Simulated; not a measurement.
## LaH3 (model cell, started as ReO3 type): following an unstable mode

Which phase does LaH3 (model cell, started as ReO3 type) fall into along its unstable mode, and how much energy does it gain?

Main program and level: unnamed code; DFT PBE, scalar-relativistic, plane waves, PAW.

The structure was built from a prototype and need not be the compound's stable phase.

### 1. The starting structure

Symmetry: Pm-3m, No. 221, cubic system. The conventional cell has a = 4.631 Å, b = 4.631 Å, c = 4.631 Å, α = 90.00°, β = 90.00°, γ = 90.00°. La has 6 H at 2.32 Å nearest. H has 2 La at 2.32 Å nearest. Farther neighbours are not listed.

### 2. The dispersion

The cell comes from relaxations at this level that are not shown. Stability and thermal properties need the whole zone. Linear response on a 4×4×4 q mesh gives force constants as far as a supercell of that size would, and the tensors from the zone-centre run are typed in so that the long-range dipole term is interpolated apart.

input.yaml reads:

```yaml
crystal:
  lattice:
    - [4.6307254112, 0.0, 0.0]
    - [0.0, 4.6307254112, 0.0]
    - [0.0, 0.0, 4.6307254112]
  atoms:
    - { symbol: La, position: [0.0, 0.0, 0.0] }
    - { symbol: H, position: [0.5, 0.0, 0.0] }
    - { symbol: H, position: [0.0, 0.5, 0.0] }
    - { symbol: H, position: [0.0, 0.0, 0.5] }
kpoints:
  mp_grid: { grid: [8, 8, 8] }
hamiltonian:
  xc: pbe
scf:
  occupations: { method: fixed }
output:
  eigenvalues: true
phonons:
  method: dfpt
  qmesh: [4, 4, 4]
  temperatures: { t_max: 1000, t_step: 50 }
  qpath:
    path:
      - [[0.0, 0.0, 0.0], [0.0, 0.5, 0.0], [0.5, 0.5, 0.0], [0.0, 0.0, 0.0], [0.5, 0.5, 0.5], [0.0, 0.5, 0.0]]
      - [[0.5, 0.5, 0.5], [0.5, 0.5, 0.0]]
    npoints: 10
  non_analytic_term:
    high_frequency_dielectric_tensor: [[3.1192, 0.0, 0.0], [0.0, 3.1192, 0.0], [0.0, 0.0, 3.1192]]
    born_effective_charges:
      - { species: La, tensor: [[3.2115, 0.0, 0.0], [0.0, 3.2115, 0.0], [0.0, 0.0, 3.2115]] }
      - { species: H, tensor: [[-1.8968, 0.0, 0.0], [0.0, -0.6573, 0.0], [0.0, 0.0, -0.6573]] }
      - { species: H, tensor: [[-0.6573, 0.0, 0.0], [0.0, -1.8968, 0.0], [0.0, 0.0, -0.6573]] }
      - { species: H, tensor: [[-0.6573, 0.0, 0.0], [0.0, -0.6573, 0.0], [0.0, 0.0, -1.8968]] }
    source: "zone-centre run at this cell"
```

Run with:

```sh
> dft run input.yaml --threads 4 --pin off --max-ram 7168MiB --backend cpu --events-out ev --progress --plain --runs-dir out
```

Numbers of over 12 decimals in the logs are rounded to 6 here.

The log of the run:

```text
Engine: dft, aarch64-unknown-linux-gnu
Pseudopotentials: kind: paw
Pseudopotential: La, paw, valence charge 11, recommended cutoff 420 eV (normal), La.paw
Pseudopotential: H, paw, valence charge 1, recommended cutoff 420 eV (normal), H.paw
Functional definition: PBE
  parameter kappa = 0.804
  parameter beta = 0.066725
  exchange = pbe_x(kappa = kappa, mu = beta*pi^2/3)
  correlation = pbe_c(beta = beta)
Crystal: 4 atoms, lattice volume = 99.300 Å³
Basis set: ecut = 420 eV, 1935 PW (Γ), exchange–correlation on 64×64×64 points (8 copies of the dense FFT grid, shifted against one another)
Bands: 11, of which v1, the nominal top of the filled ones, is band 7 counted from 1 (6 counted from 0)
Symmetry: 48 space group operations
k-points: 35 of 512
Non-local potential: La, projectors of the file, l = 0: 3, l = 1: 2, l = 2: 2, l = 3: 3
Non-local potential: H, projectors of the file, l = 0: 2, l = 1: 1
PAW form: soft (Blöchl's): semilocal exchange-correlation on the pseudo side does not see the compensation charge
PAW one-centre angular grid: La, 590 points (default); XC on 64 Gauss nodes
PAW one-centre angular grid: H, 110 points (default); XC on 64 Gauss nodes
Initial density: superposition of atomic densities (neutral atoms: chi_scale 0, normalization atom), corrected by the library's trained network
Initial wavefunctions: pseudopotential atomic-orbital guess
Functional: x = pbe(κ = 0.804, μ = 0.219515), c = pbe(β = 0.066725)
SCF iter   1: F=—  HF=-6298.239730 eV  |F-HF|=—  |Δ(HF+E_count)|=         —  Δρ=7.32e-3  dr2=6.16e-2  ethr=1.77e-3  ⟨swp⟩=3.1  Hψ=1838  notcnv=0  defer=2
preconditioner: auto → Resta (q_TF=auto, 1.968 Å⁻¹)  ε∞=5.1  [insulator: Δε(μ)=2.283 eV  Ē_g=4.520 eV  n_scr=18 (ndim 8)  ℏωp=9.1 eV  f_vac=0.145  ε∞_Penn≈5.1  vacuum switching on, ρ_ref=1.5e-3 e/Å³]
SCF iter   2: F=—  HF=-6298.223978 eV  |F-HF|=—  |Δ(HF+E_count)|=   1.58e-2  Δρ=2.84e-3  dr2=1.20e-2  ethr=4.40e-4  ⟨swp⟩=3.8  Hψ=1022  notcnv=0  defer=31
SCF iter   3: F=—  HF=-6298.222455 eV  |F-HF|=—  |Δ(HF+E_count)|=   1.52e-3  Δρ=8.46e-4  dr2=2.02e-3  ethr=8.54e-5  ⟨swp⟩=2.5  Hψ=598  notcnv=0  defer=46
SCF iter   4: F=—  HF=-6298.222664 eV  |F-HF|=—  |Δ(HF+E_count)|=   2.08e-4  Δρ=1.99e-4  dr2=7.90e-5  ethr=1.45e-5  ⟨swp⟩=2.7  Hψ=624  notcnv=0  defer=55
SCF iter   5: F=—  HF=-6298.222817 eV  |F-HF|=—  |Δ(HF+E_count)|=   1.54e-4  Δρ=6.40e-5  dr2=5.81e-6  ethr=5.64e-7  ⟨swp⟩=2.3  Hψ=654  notcnv=0  defer=56
SCF iter   6: F=—  HF=-6298.222834 eV  |F-HF|=—  |Δ(HF+E_count)|=   1.62e-5  Δρ=1.17e-5  dr2=2.56e-7  ethr=4.15e-8  ⟨swp⟩=2.5  Hψ=641  notcnv=0  defer=20
SCF iter   7: F=—  HF=-6298.222835 eV  |F-HF|=—  |Δ(HF+E_count)|=   1.16e-6  Δρ=2.93e-6  dr2=9.71e-9  ethr=1.83e-9  ⟨swp⟩=2.0  Hψ=497  notcnv=0  defer=1
SCF iter   8: F=—  HF=-6298.222835 eV  |F-HF|=—  |Δ(HF+E_count)|=   6.75e-8  Δρ=4.34e-7  dr2=2.35e-10  ethr=6.93e-11  ⟨swp⟩=2.0  Hψ=534  notcnv=0  defer=1
SCF iter   9: F=-6298.222835 eV  HF=-6298.222835 eV  |F-HF|=5.64e-11  |Δ(HF+E_count)|=   2.01e-9  Δρ=8.29e-8  dr2=5.71e-12  ethr=1.00e-12  ⟨swp⟩=5.6  Hψ=2469  notcnv=0
SCF 1 converged in 9 iterations: F = -6298.222835 eV  dr2 = 5.71e-12
  greatest PAW one-centre occupation: 0.973 electrons in one spin orbital (limit 2), on the La atom at site 0 (counted from 0), in its partial waves of l = 0
NSCF: frozen V_eff on 35 k-points
NSCF: frozen V_eff on 125 k-points
DFPT response loops at q = (0, 0, 0) (fractional): preconditioner auto → none (the input reference at scf.mixing.eps_inf says where Resta's filter doesn't serve); β = 0.50; Broyden in place of MSR1
NSCF: frozen V_eff on 400 k-points
DFPT response loops at q = (0, 0, 0.25) (fractional): mixed as the last ones told, above
NSCF: frozen V_eff on 250 k-points
DFPT response loops at q = (0, 0, -0.5) (fractional): mixed as the last ones told, above
NSCF: frozen V_eff on 640 k-points
DFPT response loops at q = (0, 0.25, 0.25) (fractional): mixed as the last ones told, above
NSCF: frozen V_eff on 400 k-points
DFPT response loops at q = (0, 0.25, -0.5) (fractional): mixed as the last ones told, above
NSCF: frozen V_eff on 250 k-points
DFPT response loops at q = (0, -0.5, -0.5) (fractional): mixed as the last ones told, above
NSCF: frozen V_eff on 1024 k-points
DFPT response loops at q = (0.25, 0.25, 0.25) (fractional): mixed as the last ones told, above
NSCF: frozen V_eff on 640 k-points
DFPT response loops at q = (0.25, 0.25, -0.5) (fractional): mixed as the last ones told, above
NSCF: frozen V_eff on 400 k-points
DFPT response loops at q = (0.25, -0.5, -0.5) (fractional): mixed as the last ones told, above
NSCF: frozen V_eff on 250 k-points
DFPT response loops at q = (-0.5, -0.5, -0.5) (fractional): mixed as the last ones told, above
SCF converged after 9 iterations
Free energy (F): -6298.222835 eV
Harris-Foulkes:  -6298.222835 eV  (|F-HF|=5.64e-11)
Internal energy: -6298.222835 eV  (E = F + TS)
E sigma→0 (E₀):  -6298.222835 eV
Fermi energy:    0.765090 eV
--- Per-component energies (eV) ---
  E_band       = -150.419345
  E_kinetic    = 229.224186
  E_local      = -731.428249  (includes V_loc(G=0)·N_el)
  E_nonlocal   = 101.055828
  E_hartree    = 248.618743
  E_xc         = -164.527509
  E_vxc        = -179.675630  (∫ρ·V_xc dr)
  E_paw        = -5418.868563  (= ΣΔE_a)
  E_vpaw       = -66.829240  (= ΣTr[D̂ρ^β])
  E_aug_tail   = -0.003717  (compensation charges beyond the density's cutoff)
  E_ewald      = -562.293553
  E_smearing   = -0.000000  (= −TS)
  E_closure    = 0.000000  (closes the sum)
  Σ components = -6298.222835   (vs F -6298.222835, Δ=0.00e0)
--- Band table (eV; the first three rows and the last of 35) ---
  k-point 0: bands = [... 3 lower, -14.3197, -1.8632, -1.2082, -1.2082, 3.9834, 3.9834, 3.9834, 4.0046]
  k-point 1: bands = [... 3 lower, -14.3185, -1.7712, -1.1973, -1.0607, 3.9757, 3.9858, 3.9871, 3.9871]
  k-point 2: bands = [... 3 lower, -14.3157, -1.6185, -1.1705, -0.5729, 3.9364, 3.9564, 3.9932, 3.9932]
  k-point 34: bands = [... 3 lower, -14.4902, 0.7651, 0.7651, 0.7651, 3.3175, 3.3175, 3.3175, 3.9511]
--- Phonons (Γ-DFPT): 3 representative perturbations + reference (Σ response iterations 9) ---
  ASR residual: 1.078e-4 → 0.000e0 eV/Å²; symmetrization residual: 1.083e-7 eV/Å²
  ASR residual per site (eV/Å²): 1.08e-4 1.49e-5 1.49e-5 1.49e-5
  Γ frequencies (cm⁻¹): -254.33 -254.33 -254.33 0.00 0.00 0.00 46.31 46.31 46.31 1140.25 1140.25 1140.25
--- Phonons (arbitrary-q DFPT): 10 irreducible q on the 4×4×4 mesh ---
  q = [0.0000, 0.0000, 0.0000] (star 1, of the zone-centre solve; hermiticity 4.53e-8, symmetrization 1.58e-12): -254.33 -254.33 -254.33 -0.00 0.00 0.00 46.31 46.31 46.31 1140.25 1140.25 1140.25
  q = [0.0000, 0.0000, 0.2500] (star 6, 7 solved perturbations in 1240 linear systems a pass and spin channel, the states on 200 of 512 k-point pairs; hermiticity 2.96e-8, symmetrization 1.66e-13): -204.23 -204.23 -189.46 -20.21 -20.21 79.09 224.70 224.70 403.22 1139.84 1139.84 1429.23
  q = [0.0000, 0.0000, -0.5000] (star 3, 7 solved perturbations in 775 linear systems a pass and spin channel, the states on 125 of 512 k-point pairs; hermiticity 2.73e-8, symmetrization 6.38e-10): -200.16 -200.16 -92.74 -28.21 -28.21 104.92 338.60 338.60 456.46 1139.42 1139.42 1470.03
  q = [0.0000, 0.2500, 0.2500] (star 12, 7 solved perturbations in 1960 linear systems a pass and spin channel, the states on 320 of 512 k-point pairs; hermiticity 4.23e-8, symmetrization 1.73e-14): -163.27 -29.14 49.23 79.02 154.37 157.65 200.97 237.03 480.61 1139.47 1254.51 1448.08
  q = [0.0000, 0.2500, -0.5000] (star 12, 12 solved perturbations on 200 of 512 k-point pairs; hermiticity 2.85e-8, symmetrization 1.09e-8): -43.80 -35.97 35.85 106.40 148.16 191.42 292.91 333.31 533.14 1139.09 1281.25 1482.53
  q = [0.0000, -0.5000, -0.5000] (star 3, 7 solved perturbations in 775 linear systems a pass and spin channel, the states on 125 of 512 k-point pairs; hermiticity 1.43e-8, symmetrization 5.11e-9): -40.24 92.48 92.48 136.80 259.61 259.61 327.94 327.94 581.88 1138.76 1340.81 1505.29
  q = [0.2500, 0.2500, 0.2500] (star 8, 3 solved perturbations in 1088 linear systems a pass and spin channel, the states on 512 of 512 k-point pairs; hermiticity 2.81e-8, symmetrization 4.43e-14): -148.79 12.80 12.80 88.25 88.25 91.66 382.44 382.44 493.80 1254.34 1254.34 1465.80
  q = [0.2500, 0.2500, -0.5000] (star 12, 7 solved perturbations in 1960 linear systems a pass and spin channel, the states on 320 of 512 k-point pairs; hermiticity 3.13e-8, symmetrization 3.22e-9): -88.99 14.25 84.52 87.04 107.01 182.46 398.87 464.19 533.56 1254.18 1295.80 1495.48
  q = [0.2500, -0.5000, -0.5000] (star 6, 7 solved perturbations in 1240 linear systems a pass and spin channel, the states on 200 of 512 k-point pairs; hermiticity 2.03e-8, symmetrization 1.33e-9): 82.64 90.56 90.56 133.40 142.98 142.98 480.93 480.93 566.29 1270.79 1340.73 1516.71
  q = [-0.5000, -0.5000, -0.5000] (star 1, 3 solved perturbations in 275 linear systems a pass and spin channel, the states on 125 of 512 k-point pairs; hermiticity 7.76e-9, symmetrization 3.87e-9): 121.10 121.10 121.10 129.91 129.91 129.91 550.23 550.23 550.23 1340.65 1340.65 1534.21
  sum rule: each row above includes the acoustic sum rule's correction from the zone centre's row sums; it moved no ω² by more than (2.00 cm⁻¹)²
  mesh force constants: q→R imaginary residual 4.02e-43; ASR residual 1.078e-4 → 0.000e0 eV/Å²; symmetrization residual 5.329e-15 eV/Å²
  interpolated dispersion: 63 rows × 12 modes
  density of states and harmonic sums: on the 16×16×16 q-mesh, interpolated from the force constants of a 4×4×4 supercell (with the dipole–dipole term of supplied tensors)
  largest difference from the sums on the solved wave vectors: F 1.02e-2 eV, S 1.62e-5 and C_V 6.70e-6 eV/K
  zero-point energy: 0.342837 eV/cell   skipped modes (ω ≤ 0): 325, of them read as no rigid motion or as one in doubt: 322 (1.875e0 modes/cell left out, lowest -254.33 cm⁻¹)   left out of the sums: 1.56e-1 of the cell's modes: C_V's classical limit lies that fraction below 3 k_B per atom; for a crystal, a wire or a layer, F and S can be off by more, and a phonons.interpolated_qmesh denser along its periods is the remedy for the sampling
```

The job ended after 3.6 min (4 threads of Arm Neoverse V2, shared host; peak memory 1.5 GiB; 14 min of CPU time).

In the SCF lines HF is the Harris–Foulkes energy and dr2 the Hartree energy of the density residual, in eV; the loop may stop once dr2 is under the threshold and the program's other checks hold. Hψ counts applications of the Hamiltonian.

Numbers from this step:

| Quantity | Value |
| --- | --- |
| gap on the k-mesh | 2.199 eV |
| volume per atom | 24.82 Å³ |
| sum-rule residual before enforcement | 1.08e-4 eV/Å² |
| lowest frequency on the path | -254.3 cm⁻¹ |
| point group | m-3m |
| highest frequency on the path or at a solved wavevector | 1534 cm⁻¹ |
| highest optical mode at the zone centre (no LO-TO term) | 1140 cm⁻¹ |
| lowest optical zone-centre mode | -254.3 cm⁻¹ |
| lowest mode on the q mesh (acoustic modes at Γ apart) | -254.3 cm⁻¹ |

Frequencies (cm⁻¹) solved at each irreducible wavevector; negative means imaginary. Frequencies by wavevector, by row:

```
q in reciprocal lattice units  star  mode 1  mode 2  mode 3  mode 4  mode 10  mode 11  mode 12
                        0 0 0     1  -254.3  -254.3  -254.3       0     1140     1140     1140
                     0 0 0.25     6  -204.2  -204.2  -189.5   -20.2     1140     1140     1429
                     0 0 -0.5     3  -200.2  -200.2   -92.7   -28.2     1139     1139     1470
                  0 0.25 0.25    12  -163.3   -29.1    49.2      79     1140     1254     1448
                  0 0.25 -0.5    12   -43.8     -36    35.9   106.4     1139     1281     1482
                  0 -0.5 -0.5     3   -40.2    92.5    92.5   136.8     1139     1341     1505
               0.25 0.25 0.25     8  -148.8    12.8    12.8    88.2     1254     1254     1466
               0.25 0.25 -0.5    12     -89    14.2    84.5      87     1254     1296     1496
               0.25 -0.5 -0.5     6    82.6    90.6    90.6   133.4     1271     1341     1517
               -0.5 -0.5 -0.5     1   121.1   121.1   121.1   129.9     1341     1341     1534
```

Interpolated from a 4×4×4 q mesh, with the LO-TO term (at Γ the limit along the path; where Γ stands inside the path, tables give the limit on arrival). The phonon branches at the labelled points (cm⁻¹):

| point | branch 1 | branch 2 | branch 3 | branch 4 | branch 9 | branch 10 | branch 11 | branch 12 |
| --- | --- | --- | --- | --- | --- | --- | --- | --- |
| Γ | -254 | -254 | -254 | 0 | 321 | 1140 | 1140 | 1384 |
| halfway | -204 | -204 | -190 | -20 | 403 | 1140 | 1140 | 1429 |
| X | -200 | -200 | -93 | -28 | 456 | 1139 | 1139 | 1470 |
| halfway | -44 | -36 | 36 | 106 | 533 | 1139 | 1281 | 1482 |
| M | -40 | 92 | 92 | 137 | 582 | 1139 | 1341 | 1505 |
| halfway | -163 | -29 | 49 | 79 | 481 | 1140 | 1254 | 1448 |
| Γ | -254 | -254 | -254 | 0 | 321 | 1140 | 1140 | 1384 |
| halfway | -149 | 13 | 13 | 88 | 494 | 1254 | 1254 | 1466 |
| R | 121 | 121 | 121 | 130 | 550 | 1341 | 1341 | 1534 |
| halfway | -89 | 14 | 84 | 87 | 534 | 1254 | 1296 | 1496 |
| X | -200 | -200 | -93 | -28 | 456 | 1139 | 1139 | 1470 |
| jump to R | 121 | 121 | 121 | 130 | 550 | 1341 | 1341 | 1534 |
| halfway | 83 | 91 | 91 | 133 | 566 | 1271 | 1341 | 1517 |
| M | -40 | 92 | 92 | 137 | 582 | 1139 | 1341 | 1505 |

Symmetry leaves 10 wavevectors to solve. The lowest mode among them, the acoustic zeros apart, lies at Γ and is imaginary, 254.3i cm⁻¹, so the energy falls along it.

### 3. The mode frozen in, largest atomic shift 0 Å

The mode followed lies at Γ with frequency 254.3i cm⁻¹ and is 3-fold degenerate, the softest among the wavevectors solved. At small amplitude the distorted cell has space group no. 38 by a symmetry search on the positions. The undistorted cell that holds it gives the zero of energy on the same k mesh.

input.yaml, the sections that differ from step 2:

```yaml
scf:
  occupations: { method: gaussian, width: 0.02 }
output:
  forces: true
  stress: true
  eigenvalues: true
# crystal, kpoints, hamiltonian: as in step 2
# phonons: removed
```

The log of the run:

```text
[...]
Crystal: 4 atoms, lattice volume = 99.300 Å³
Basis set: ecut = 420 eV, 1935 PW (Γ), exchange–correlation on 64×64×64 points (8 copies of the dense FFT grid, shifted against one another)
Bands: 11, of which v1, the nominal top of the filled ones, is band 7 counted from 1 (6 counted from 0)
Symmetry: 48 space group operations
[...]
k-points: 35 of 512
[...]
--- Band table (eV; the first three rows and the last of 35) ---
  k-point 0: bands = [... 3 lower, -14.3197, -1.8631, -1.2082, -1.2082, 3.9835, 3.9835, 3.9835, 4.0046]
  k-point 1: bands = [... 3 lower, -14.3185, -1.7711, -1.1972, -1.0606, 3.9757, 3.9858, 3.9871, 3.9871]
  k-point 2: bands = [... 3 lower, -14.3157, -1.6184, -1.1705, -0.5729, 3.9364, 3.9564, 3.9932, 3.9932]
  k-point 34: bands = [... 3 lower, -14.4902, 0.7651, 0.7651, 0.7651, 3.3176, 3.3176, 3.3176, 3.9512]
[key lines of the parts left out:]
SCF converged after 7 iterations
Free energy (F): -6298.222835 eV
Fermi energy:    1.864364 eV
P = ⅓ Tr σ = -0.0038 GPa (-0.038 kbar)
```

Run time: 0.65 s. Hardware: 4 threads; peak memory 0.38 GiB.

Numbers from this step:

```
pressure                         : -0.003839 GPa
energy from the undistorted cell : 0 meV/atom
```

At this level the gap is 2.20 eV on the k-mesh of the self-consistent run, which can miss the band edges.

### 4. The mode frozen in, largest atomic shift 0.32 Å

The atoms are moved along the unstable eigenvector, the largest shift by 0.32 Å, with the cell fixed.

input.yaml reads:

```yaml
crystal:
  lattice:
    - [4.6307254112, 0.0, 0.0]
    - [0.0, 4.6307254112, 0.0]
    - [0.0, 0.0, 4.6307254112]
  atoms:
    - { symbol: La, position: [0.0, 0.0, 0.0] }
    - { symbol: H, position: [0.5, -0.0488636552, -0.0488636552] }
    - { symbol: H, position: [0.0, 0.5, 0.0488636552] }
    - { symbol: H, position: [0.0, 0.0488636552, 0.5] }
kpoints:
  mp_grid: { grid: [8, 8, 8] }
hamiltonian:
  xc: pbe
scf:
  occupations: { method: gaussian, width: 0.02 }
output:
  forces: true
  stress: true
  eigenvalues: true
  write_density: true
  write_potential: true
  elf: true
  volumetric_format: npy
```

The log of the run:

```text
[...]
Crystal: 4 atoms, lattice volume = 99.300 Å³
Basis set: ecut = 420 eV, 1935 PW (Γ), exchange–correlation on 64×64×64 points (8 copies of the dense FFT grid, shifted against one another)
Bands: 11, of which v1, the nominal top of the filled ones, is band 7 counted from 1 (6 counted from 0)
Symmetry: 4 space group operations
[...]
k-points: 105 of 512 (time reversal used)
[...]
--- Band table (eV; the first three rows and the last of 105) ---
  k-point 0: bands = [... 3 lower, -14.3644, -1.8715, -1.1236, -1.0985, 3.8925, 3.9044, 3.9061, 3.9262]
  k-point 1: bands = [... 3 lower, -14.3639, -1.7757, -1.1104, -0.9635, 3.8860, 3.9043, 3.9096, 3.9166]
  k-point 2: bands = [... 3 lower, -14.3611, -1.6037, -1.0839, -0.5149, 3.8589, 3.8816, 3.9100, 3.9154]
  k-point 104: bands = [... 3 lower, -14.5276, 0.5963, 0.6103, 0.8249, 3.3067, 3.4307, 3.4430, 3.8713]
[key lines of the parts left out:]
SCF converged after 7 iterations
Free energy (F): -6298.238275 eV
Fermi energy:    1.924025 eV
P = ⅓ Tr σ = -0.6954 GPa (-6.954 kbar)
```

Run time: 3.5 s. Hardware: 4 threads; peak memory 0.49 GiB.

Numbers from this step:

| Item | Value |
| --- | --- |
| pressure | -0.6954 GPa |
| gap on the k-mesh | 2.198 eV |
| energy from the undistorted cell | -3.86 meV/atom |

The energy, extrapolated to zero smearing, is -3.86 meV/atom against the undistorted cell.

The run ends at a pressure of -0.70 GPa, with forces up to 0.020 eV/Å.

### 5. Energy along the mode, all amplitudes (two of the runs are shown above)

An imaginary frequency means negative curvature, so the energy should fall and then rise again as anharmonic terms take over.

Numbers from this step:

```
depth at the lowest point sampled  : 3.86 meV/atom
largest atomic shift at that point : 0.32 Å
```

Table of energy from the parent by largest atomic shift:

| largest atomic shift (Å) | energy from the parent (meV/atom) |
| --- | --- |
| 0.000 | 0 |
| 0.040 | -0.095 |
| 0.080 | -0.374 |
| 0.140 | -1.09 |
| 0.220 | -2.37 |
| 0.320 | -3.86 |
| 0.450 | -3.83 |
| 0.600 | 2.24 |

Displacement at unit largest shift by atom:

| atom | x (Å) | y (Å) | z (Å) | size |
| --- | --- | --- | --- | --- |
| La1 | 0.000 | 0.000 | 0.000 | 0.000 |
| H2 | 0.000 | -0.707 | -0.707 | 1.000 |
| H3 | 0.000 | 0.000 | 0.707 | 0.707 |
| H4 | 0.000 | 0.707 | 0.000 | 0.707 |

The lowest of the steps tried is at 0.32 Å, 3.86 meV/atom below the parent; the bottom of the well need not coincide with a step.

[end of part 1 of 3]

[Logs are printed without paths, hosts, clocks, repeated set-up lines and the standing remarks that a program may print on its own settings, such as how far it seeks lower states.]

[Hosts, paths, dates, database ids (printed as entryN), source tags and the programs' standing remarks are cut or masked in the printed files.]
